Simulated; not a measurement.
# λ, α²F and ρ(T) of TiSiB in the AlB2 type, part 2 of 3

Aim: how strongly do electrons couple to phonons in TiSiB in the AlB2 type, and what resistivity does that give?

DFT PBE, scalar-relativistic, plane waves, PAW; PAW set soft_1.

So far. Step 3 (Relaxing cell and atoms): The largest force is now zero by symmetry and the largest stress component 0.021 GPa. Step 4 (Relaxing tightly for phonons): The largest force is now zero by symmetry and the largest stress component 0.0040 GPa, small enough for phonons. The relaxed cell has a = 3.442, c = 3.382 Å (conventional setting).

The structure was built from a prototype and need not be the compound's stable phase.

## 5. Phonons: q 2×2×2, k 6×6×6

Couplings are defined for a stable lattice alone, so phonons come first.

input.yaml

```yaml
crystal:
  lattice:
    - [3.4416589762, 2.7131e-06, 0.0]
    - [-1.7208318377, 2.980562748, 0.0]
    - [0.0, 0.0, 3.3822744199]
  atoms:
    - { symbol: Ti, position: [0.0, 0.0, 0.0] }
    - { symbol: B, position: [0.3333333333, 0.6666666667, 0.5] }
    - { symbol: Si, position: [0.6666666667, 0.3333333333, 0.5] }
kpoints:
  mp_grid: { grid: [6, 6, 6] }
hamiltonian:
  xc: pbe
  pseudopotentials: { kind: paw, paw: { folder: soft_1 } }
scf:
  occupations: { method: methfessel_paxton, width: 0.2 }
output:
  eigenvalues: true
phonons:
  method: dfpt
  qmesh: [2, 2, 2]
  temperatures: { t_max: 1000, t_step: 50 }
  qpath:
    path:
      - [[0.0, 0.0, 0.0], [0.5, 0.0, 0.0], [0.33333333, 0.33333333, 0.0], [0.0, 0.0, 0.0], [0.0, 0.0, 0.5], [0.5, 0.0, 0.5], [0.33333333, 0.33333333, 0.5], [0.0, 0.0, 0.5]]
      - [[0.5, 0.0, 0.5], [0.5, 0.0, 0.0]]
      - [[0.33333333, 0.33333333, 0.5], [0.33333333, 0.33333333, 0.0]]
    npoints: 10
```

Launch:

```
dft run input.yaml --threads 4 --pin off --max-ram 12288MiB --backend cpu --events-out ev --progress --plain --runs-dir out
```

Numbers of over 12 decimals in the logs are rounded to 6 here.

What it wrote:

```text
[...]
Crystal: 3 atoms, lattice volume = 34.696 Å³
Basis set: ecut = 420 eV, 671 PW (Γ), exchange–correlation on 48×48×48 points (8 copies of the dense FFT grid, shifted against one another)
Bands: 14, of which v1, the nominal top of the filled ones, is band 10 counted from 1 (9 counted from 0)
Symmetry: 12 space group operations
k-points: 28 of 216 (time reversal used)
[...]
SCF iter   1: F=—  HF=-3293.093386 eV  |F-HF|=—  |Δ(HF+E_count)|=         —  Δρ=6.44e-2  dr2=2.22e0  ethr=3.10e-3  ⟨swp⟩=5.2  Hψ=2164  notcnv=0
[...]
SCF iter   9: F=-3292.589244 eV  HF=-3292.589244 eV  |F-HF|=0.00e0  |Δ(HF+E_count)|=  1.77e-10  S|Δr|=    0.00e0  Δρ=2.03e-7  dr2=6.42e-12  ethr=1.00e-12  ⟨swp⟩=4.8  Hψ=1931  notcnv=0
SCF 1 converged in 9 iterations: F = -3292.589244 eV  dr2 = 6.42e-12
[...]
phonons: the bands overlap, so this run is a metal and interpolates without the dipole-dipole term. If the crystal is really an insulator or semiconductor, its LO-TO splitting is missing
NSCF: frozen V_eff on 28 k-points
[...]
DFPT response loops at q = (0, 0, 0) (fractional): preconditioner auto → Kerker (q_TF=auto, 2.468 Å⁻¹) (partly filled bands, converged f_vac=0.000); β = 1.00, the filter's whole step (`scf.mixing.beta` (0.50) is not read by the response loops under this deck's `scf.mixing.preconditioner`; to damp them name `kerker` or `kerker_dos`, under which they read `scf.mixing.beta`, and type it under 1.00, their step now; both keys bind the ground state too); Broyden in place of MSR1
[...]
SCF converged after 9 iterations
Stability not checked: this state was not tested for a lower state beside it, because cold or Methfessel-Paxton smearing, or corrected tetrahedra, fill the levels in a way that the test cannot read (fill_not_monotonic; see scf.lower_state_search)
Free energy (F): -3292.589244 eV
[...]
Internal energy: -3292.593900 eV  (E = F + TS)
E sigma→0 (E₀):  -3292.590408 eV
Entropy (-TS):   0.004656 eV (1.552 meV/atom)
Fermi energy:    14.072307 eV
[...]
--- Band table (eV; the first three rows and the last of 28) ---
  k-point 0: bands = [... 6 lower, 10.2590, 11.4914, 11.4934, 14.7644, 14.7644, 15.5023, 15.5023, 15.9821]
  k-point 1: bands = [... 6 lower, 10.5005, 10.5005, 13.2489, 13.6766, 13.6766, 15.6838, 15.6838, 16.2758]
  k-point 2: bands = [... 6 lower, 11.1281, 11.1281, 12.7904, 12.7904, 14.5178, 14.5178, 14.6393, 17.0663]
  k-point 27: bands = [... 6 lower, 7.7052, 9.7560, 10.1329, 15.5613, 15.9634, 16.2391, 16.3665, 16.6457]
--- Phonons (Γ-DFPT): 6 representative perturbations + reference (Σ response iterations 18) ---
  ASR residual: 3.386e-5 → 0.000e0 eV/Å²; symmetrization residual: 1.003e-6 eV/Å²
  ASR residual per site (eV/Å²): 3.00e-5 2.08e-5 3.39e-5
  Γ frequencies (cm⁻¹): 0.00 0.00 0.00 217.07 279.07 279.07 340.37 729.65 729.65
--- Phonons (arbitrary-q DFPT): 4 irreducible q on the 2×2×2 mesh ---
  q = [0.0000, 0.0000, 0.0000] (star 1, of the zone-centre solve; hermiticity 9.86e-8, symmetrization 7.66e-9): -0.00 -0.00 -0.00 217.07 279.07 279.07 340.37 729.65 729.65
  q = [0.0000, 0.0000, -0.5000] (star 1, 6 solved perturbations in 324 linear systems a pass and spin channel, the states on 80 of 216 k-point pairs; hermiticity 2.01e-8, symmetrization 2.15e-8): 143.63 143.63 216.40 253.84 253.84 272.30 347.41 720.70 720.70
[...]
sum rule: each row above includes the acoustic sum rule's correction from the zone centre's row sums; it moved no ω² by more than (0.72 cm⁻¹)²
  mesh force constants: q→R imaginary residual 1.16e-17; ASR residual 3.386e-5 → 0.000e0 eV/Å²; symmetrization residual 3.197e-14 eV/Å²
  interpolated dispersion: 93 rows × 9 modes
  density of states and harmonic sums: on the 22×22×18 q-mesh, interpolated from the force constants of a 2×2×2 supercell (no non-analytic term)
  largest difference from the sums on the solved wave vectors: F 6.53e-2 eV, S 9.76e-5 and C_V 3.23e-5 eV/K
  zero-point energy: 0.196628 eV/cell   skipped modes (ω ≤ 0): 3   left out of the sums: 3.83e-5 of the cell's modes: C_V's classical limit lies that fraction below 3 k_B per atom; for a crystal, a wire or a layer, F and S can be off by more, and a phonons.interpolated_qmesh denser along its periods is the remedy for the sampling
```

Wall time 23 s (4 threads of Arm Neoverse V1, shared host); peak memory 0.47 GiB.

In the SCF lines HF is the Harris–Foulkes energy and dr2 the Hartree energy of the density residual, in eV; the loop may stop once dr2 is under the threshold and the program's other checks hold. Hψ counts applications of the Hamiltonian.

Numbers from this step:

* zero point energy: 0.1966 eV/cell
* share of imaginary modes in the plain interpolation between solved wavevectors: 0
* highest frequency, solved or plainly interpolated: 746.2 cm⁻¹
* Debye temperature (second moment): 763 K

Solved on the 2×2×2 mesh alone; all other wavevectors are interpolated. The phonon branches at the labelled points (cm⁻¹):

```tsv
point	branch 1	branch 2	branch 3	branch 4	branch 5	branch 6	branch 7	branch 8	branch 9
Γ	0	0	0	217	279	279	340	730	730
halfway	93	115	157	234	293	324	368	711	728
M	129	171	174	252	299	307	473	683	727
halfway	148	179	185	249	295	309	478	666	738
K	161	184	202	246	289	312	487	652	746
halfway	111	132	165	237	295	319	391	701	732
Γ	0	0	0	217	279	279	340	730	730
halfway	102	102	157	256	267	267	335	725	725
A	144	144	216	254	254	272	347	721	721
halfway	126	133	207	268	304	346	378	701	716
L	115	122	212	282	314	359	488	664	711
halfway	70	155	190	317	328	357	481	650	718
H	38	167	180	320	355	364	475	637	723
halfway	107	145	197	292	309	346	395	692	718
A	144	144	216	254	254	272	347	721	721
jump to L	115	122	212	282	314	359	488	664	711
halfway	128	129	205	284	294	331	481	673	719
M	129	171	174	252	299	307	473	683	727
jump to H	38	167	180	320	355	364	475	637	723
halfway	119	164	188	285	329	341	481	645	735
K	161	184	202	246	289	312	487	652	746
```

The phonon branches as a text plot (rows in cm⁻¹):

```
    731 |*****************************    ***********  **********
    700 |   ****       **           ******      ***  **
    668 |       *** ***               *****    *     ******
    637 |          *                       ****            ******
    606 |
    575 |
    544 |
    513 |
    482 |      *******                  ******       ************
    451 |     *       *               **      **
    420 |    *
    389 |              *             *          *
    358 |   *           *       ***********************    ***
    326 |*****     *   *********      **********  *  * **  * ****
    295 |******************        ***  **      **** ****** ** **
    264 |*     ***         *************         ****   ***   **
    233 |******   ********* ***                                 *
    202 |         ****     *    ***********    ***********    ***
    171 |   ************       *           *****          *******
    140 |  * * ***   *****    * ******** **     ***** *****   *
    109 |  ****        ** *  * *      ****      **   ***     *
     78 | ***           **   **           *    *            *
     47 |**               * *              ****            *
     16 |*                 **
         Γ     M   K       Γ     A      L   H      A|L   M|H    K
```

Lowest modes at the softest wavevector of the mesh. Modes at q = (0.000, 0.500, 0.500), with each element's share of the kinetic energy:

```tsv
mode	frequency (cm⁻¹)	Ti %	B %	Si %
1	114.8	76	0	24
2	122.2	100	0	0
3	211.7	95	0	5
4	281.9	0	29	71
5	314.0	1	94	6
6	358.8	24	6	70
```

Displacements in mode 1 (114.8 cm⁻¹), the largest set to 1, in the home cell:
```
Ti1  0.00  1.00  0.00
B2   0.00  0.00 -0.13
Si3  0.00  0.00  0.73
```

Displacements in mode 2 (122.2 cm⁻¹), the largest set to 1, in the home cell:
```
Ti1 1.00 0.00 0.00
B2  0.00 0.00 0.00
Si3 0.00 0.00 0.00
```

Among the solved wavevectors the lowest mode, translations apart, is 115 cm⁻¹, so these are real on this k mesh.

## 6. Coupling and resistivity: q 2×2×2, k 6×6×6, scattering 8×8×8

The cheapest meshes give a first estimate and the cost of a run.

Edit input.yaml of step 5 so:

```diff
@@ -28 +28,6 @@
     npoints: 10
+  electrical_resistivity:
+    mesh: [8, 8, 8]
+    temperatures: [20.0, 50.0, 77.0, 100.0, 150.0, 200.0, 300.0, 400.0, 600.0, 800.0]
+  superconductivity: { mesh: [8, 8, 8], eliashberg_equations: false }
+  electron_occupations: "off"
```

What it wrote:

```text
[...]
Crystal: 3 atoms, lattice volume = 34.696 Å³
Basis set: ecut = 420 eV, 671 PW (Γ), exchange–correlation on 48×48×48 points (8 copies of the dense FFT grid, shifted against one another)
Bands: 14, of which v1, the nominal top of the filled ones, is band 10 counted from 1 (9 counted from 0)
Symmetry: 12 space group operations
k-points: 28 of 216 (time reversal used)
[...]
SCF iter   1: F=—  HF=-3293.093386 eV  |F-HF|=—  |Δ(HF+E_count)|=         —  Δρ=6.44e-2  dr2=2.22e0  ethr=3.10e-3  ⟨swp⟩=5.2  Hψ=2164  notcnv=0
[...]
SCF iter   9: F=-3292.589244 eV  HF=-3292.589244 eV  |F-HF|=0.00e0  |Δ(HF+E_count)|=  1.77e-10  S|Δr|=    0.00e0  Δρ=2.03e-7  dr2=6.42e-12  ethr=1.00e-12  ⟨swp⟩=4.8  Hψ=1931  notcnv=0
SCF 1 converged in 9 iterations: F = -3292.589244 eV  dr2 = 6.42e-12
[...]
SCF iter   1: F=—  HF=-3293.093386 eV  |F-HF|=—  |Δ(HF+E_count)|=         —  Δρ=6.44e-2  dr2=2.22e0  ethr=3.10e-3  ⟨swp⟩=5.2  Hψ=2164  notcnv=0
[...]
SCF iter   9: F=-3292.589244 eV  HF=-3292.589244 eV  |F-HF|=9.09e-13  |Δ(HF+E_count)|=  1.77e-10  S|Δr|=    0.00e0  Δρ=2.03e-7  dr2=6.41e-12  ethr=1.00e-12  ⟨swp⟩=1.3  Hψ=1198  notcnv=0
SCF 2 converged in 9 iterations: F = -3292.589244 eV  dr2 = 6.41e-12
[...]
SCF converged after 9 iterations
[...]
Free energy (F): -3292.589244 eV
[...]
Internal energy: -3292.593900 eV  (E = F + TS)
E sigma→0 (E₀):  -3292.590408 eV
Entropy (-TS):   0.004656 eV (1.552 meV/atom)
Fermi energy:    14.072307 eV
[...]
--- Band table (eV; the first three rows and the last of 28) ---
  k-point 0: bands = [... 6 lower, 10.2590, 11.4914, 11.4934, 14.7644, 14.7644, 15.5023, 15.5023, 15.9821]
  k-point 1: bands = [... 6 lower, 10.5005, 10.5005, 13.2489, 13.6766, 13.6766, 15.6838, 15.6838, 16.2758]
  k-point 2: bands = [... 6 lower, 11.1281, 11.1281, 12.7904, 12.7904, 14.5178, 14.5178, 14.6393, 17.0663]
  k-point 27: bands = [... 6 lower, 7.7052, 9.7560, 10.1329, 15.5613, 15.9634, 16.2391, 16.3665, 16.6457]
[...]
ASR residual: 3.559e-5 → 0.000e0 eV/Å²; symmetrization residual: 7.443e-8 eV/Å²
  ASR residual per site (eV/Å²): 3.56e-5 2.23e-5 3.16e-5
  Γ frequencies (cm⁻¹): 0.00 0.00 0.00 217.07 279.07 279.07 340.37 729.65 729.65
--- Phonons (arbitrary-q DFPT): 4 irreducible q on the 2×2×2 mesh ---
[...]
interpolated dispersion: 93 rows × 9 modes
[...]
--- Electrical resistivity: potentials and phonons of a 2×2×2 supercell ---
  scattering by harmonic phonons alone, with no dipole-dipole term; scattering by other electrons, impurities, surfaces and spin disorder is left out, and so is spin–orbit coupling
  the resistivity is that of a variational response, whose dependence on the energy is improved iteratively
  at the Fermi level of each mesh (of a tensor a third of its trace):
           mesh   spin    states/(eV spin)  plasma energy (eV)         λ      λ_tr    ħω_log (meV)
          8×8×8                     0.7887              5.3663    1.1207    1.0846          19.699
          4×4×4                     0.9250              4.8968    1.3342    1.2382          19.282
  resistivity on the deck's mesh, µΩ·cm:
     T (K)       trace/3  mesh converged            xx            yy            zz    lowest order   relaxation time
     20.00     3.0633e-2              no     3.7840e-2     3.7839e-2     1.6219e-2       6.0228e-2         3.9520e-2
     50.00      1.6299e0              no      1.9632e0      1.9632e0     9.6324e-1        2.2155e0          1.7272e0
     77.00      5.2160e0              no      6.2717e0      6.2717e0      3.1045e0        6.1631e0          5.3719e0
    100.00      8.9705e0              no      1.0754e1      1.0754e1      5.4038e0        1.0059e1          9.1530e0
    150.00      1.7676e1              no      2.1076e1      2.1076e1      1.0874e1        1.8974e1          1.7910e1
    200.00      2.6405e1              no      3.1392e1      3.1392e1      1.6432e1        2.7983e1          2.6703e1
    300.00      4.3565e1              no      5.1613e1      5.1613e1      2.7471e1        4.5991e1          4.4018e1
    400.00      6.0372e1              no      7.1321e1      7.1322e1      3.8473e1        6.3923e1          6.1001e1
    600.00      9.2809e1              no      1.0901e2      1.0901e2      6.0402e1        9.9279e1          9.3821e1
    800.00      1.2347e2              no      1.4416e2      1.4416e2      8.2091e1        1.3375e2          1.2490e2
  mean free path at 20 K (of a tensor a third of its trace): 4570 nm by what each carries, 3270 by the Fermi surface alone
  Hall coefficient in a weak field at 20 K (a third of the trace): -1.523e-10 m³/C (how far it moves between the two finest meshes is not known); by each state's relaxation time: -1.808e-10 m³/C; by a constant relaxation time: -1.388e-10 m³/C
[...]
the resistivity times a path that all electrons share, by the Fermi surface of the deck's mesh alone (a third of the trace): 9.551e-16 Ω·m²
  not converged in the mesh (λ; λ_tr; the resistivity at 20 K by 55.86 %; the resistivity at 50 K by 62.09 %; the resistivity at 77 K by 68.48 %; the resistivity at 100 K by 71.28 %; the resistivity at 150 K by 73.74 %; the resistivity at 200 K by 76.34 %; the resistivity at 300 K by 82.77 %; the resistivity at 400 K by 87.37 %; the resistivity at 600 K by 91.20 %; the resistivity at 800 K by 90.92 %): between neighb [...]
  vibrations of 8 cells: unjudged by the run; compare a larger repeat
  the changes of the potential over all sites missed a rigid shift's by 0.00 % (the site terms' by 0.05 %)
  between the force constants' wavevectors the phonons are obtained by Fourier interpolation alone: phonons.electron_occupations is off
--- Superconductivity: potentials and phonons of a 2×2×2 supercell ---
  pairing by harmonic phonons, in the closed forms alone; spin fluctuations are left out, and so is spin–orbit coupling
           mesh         λ    ħω_log (meV)  μ* declared at (meV)
          8×8×8    1.1207          19.699               27.472
          4×4×4    1.3342          19.282               26.707
  λ by the species' shares of the modes' patterns: Ti 0.7697, B 0.1461, Si 0.2049
  transition temperature on the deck's mesh (K), isotropic and anisotropic, restricted to the Fermi surface (FSR) and over the full bandwidth (FBW), and the last with the density of states resolved in a narrower window:
        μ*   McMillan   Allen–Dynes      iso. FSR      iso. FBW    aniso. FSR    aniso. FBW  narrow window
      0.08     20.304        22.292             -             -             -             -              -
      0.10     18.747        20.401             -             -             -             -              -
      0.12     17.208        18.585             -             -             -             -              -
      0.13     16.447        17.703             -             -             -             -              -
      0.14     15.692        16.837             -             -             -             -              -
      0.16     14.204        15.156             -             -             -             -              -
      0.20     11.341        11.989             -             -             -             -              -
  not judged without the Eliashberg equations: between neighbouring meshes, the two finest first, λ moves by 19.05 %
  vibrations of 8 cells: unjudged by the run; compare a larger repeat
[...]
```

Run time: 43 s. Hardware: 4 threads; peak memory 0.54 GiB.

Numbers from this step:

```yaml
resistivity_at_300_k: 43.57 μΩ cm, mean of the axes
coupling_constant_lambda: 1.121
density_of_states_at_the_fermi_level: 0.7887 states/eV a spin and cell
log_mean_phonon_energy_omega_log: 19.7 meV
transport_coupling_constant_lambda_tr: 1.105, 1.105, 1.044 (xx, yy, zz)
drude_plasma_energy: 4.781, 4.781, 6.378 eV (xx, yy, zz)
resistivity_times_mean_free_path: 11.15, 11.15, 6.354 × 10⁻¹⁶ Ω m² (xx, yy, zz)
second_moment_phonon_energy_omega: 27.47 meV
```

Resistivity, by row:

```tsv
T (K)	ρ_xx (μΩ cm)	ρ_yy	ρ_zz	ρ by Ziman's lowest order, mean	ρ by relaxation times, mean	within 2 % of the coarser mesh
20	0.03784	0.03784	0.01622	0.06023	0.03952	no
50	1.963	1.963	0.9632	2.215	1.727	no
77	6.272	6.272	3.105	6.163	5.372	no
100	10.75	10.75	5.404	10.06	9.153	no
150	21.08	21.08	10.87	18.97	17.91	no
200	31.39	31.39	16.43	27.98	26.7	no
300	51.61	51.61	27.47	45.99	44.02	no
400	71.32	71.32	38.47	63.92	61	no
600	109	109	60.4	99.28	93.82	no
800	144.2	144.2	82.09	133.7	124.9	no
```

By its own test the run is not converged in the mesh. λ = 1.12 and 43.6 μΩ cm at 300 K. The run's own test puts 83 % between its two finest meshes on the component of the resistivity at 300 K that moves most, so it is not converged. By the run's own test λ moves by 19 % between its two finest scattering meshes.

## 7. Resistivity: q 3×3×2, k 9×9×6, scattering 12×12×12

The next rung changes the q mesh, which sets the reach of the force constants and couplings; the k mesh of the density and its response; the scattering mesh, which samples the Fermi surface.

Edit input.yaml of step 6 so:

```diff
@@ -10,3 +10,3 @@
 kpoints:
-  mp_grid: { grid: [6, 6, 6] }
+  mp_grid: { grid: [9, 9, 6] }
 hamiltonian:
@@ -20,3 +20,3 @@
   method: dfpt
-  qmesh: [2, 2, 2]
+  qmesh: [3, 3, 2]
   temperatures: { t_max: 1000, t_step: 50 }
@@ -29,5 +29,4 @@
   electrical_resistivity:
-    mesh: [8, 8, 8]
+    mesh: [12, 12, 12]
     temperatures: [20.0, 50.0, 77.0, 100.0, 150.0, 200.0, 300.0, 400.0, 600.0, 800.0]
-  superconductivity: { mesh: [8, 8, 8], eliashberg_equations: false }
-  electron_occupations: "off"
+  superconductivity: { mesh: [12, 12, 12] }
```

What it wrote:

```text
[...]
Crystal: 3 atoms, lattice volume = 34.696 Å³
Basis set: ecut = 420 eV, 671 PW (Γ), exchange–correlation on 48×48×48 points (8 copies of the dense FFT grid, shifted against one another)
Bands: 14, of which v1, the nominal top of the filled ones, is band 10 counted from 1 (9 counted from 0)
Symmetry: 12 space group operations
k-points: 48 of 486 (time reversal used)
[...]
gaps at the Fermi level over the full bandwidth under μ* = 0.1, 5.839 K: 1.830 to 5.264 meV
[...]
not converged in the mesh (λ, the transition temperature): between neighbouring meshes, the two finest first, λ moves by 10.51 % and 146.09 % and the anisotropic transition temperature over the full bandwidth at μ* = 0.13 by 12.76 % and 145.36 %; converged means that the two finest part by at most 2.00 % and 5.00 %
  vibrations of 18 cells: unjudged by the run; compare a larger repeat
[...]
[key lines of the parts left out:]
SCF converged after 9 iterations
Free energy (F): -3292.582870 eV
Fermi energy:    14.088359 eV
```

Wall time 2.6 min (4 threads); peak memory 0.78 GiB.

Numbers from this step:

```
zero point energy                                 : 0.1951 eV/cell
highest frequency, solved or plainly interpolated : 749.3 cm⁻¹
Debye temperature (second moment)                 : 758 K
resistivity at 300 K                              : 39.63 μΩ cm, mean of the axes
coupling constant λ                               : 1.244
density of states at the Fermi level              : 0.8401 states/eV a spin and cell
log mean phonon energy ħω_log                     : 19.89 meV
transport coupling constant λ_tr                  : 1.221, 1.221, 1.149 (xx, yy, zz)
Drude plasma energy                               : 5.361, 5.361, 6.425 eV (xx, yy, zz)
resistivity times mean free path                  : 8.87, 8.87, 6.529 × 10⁻¹⁶ Ω m² (xx, yy, zz)
second-moment phonon energy ħω₂                   : 27.30 meV
```

By its own test the run is not converged in the mesh. λ = 1.24 and 39.6 μΩ cm at 300 K, against 1.12 and 43.6 in the run with q 2×2×2, k 6×6×6, scattering 8×8×8 (+11.0 % and -9.0 %). The run's own test puts 36 % between its two finest meshes on the component of the resistivity at 300 K that moves most, more than that change. By the run's own test λ moves by 11 % between its two finest scattering meshes.

(Part 2 of 3 ends here.)

[Logs are printed without paths, hosts, clocks, repeated set-up lines and the standing remarks that a program may print on its own settings, such as how far it seeks lower states.]

[Hosts, paths, dates, database ids (printed as entryN), source tags and the programs' standing remarks are cut or masked in the printed files.]
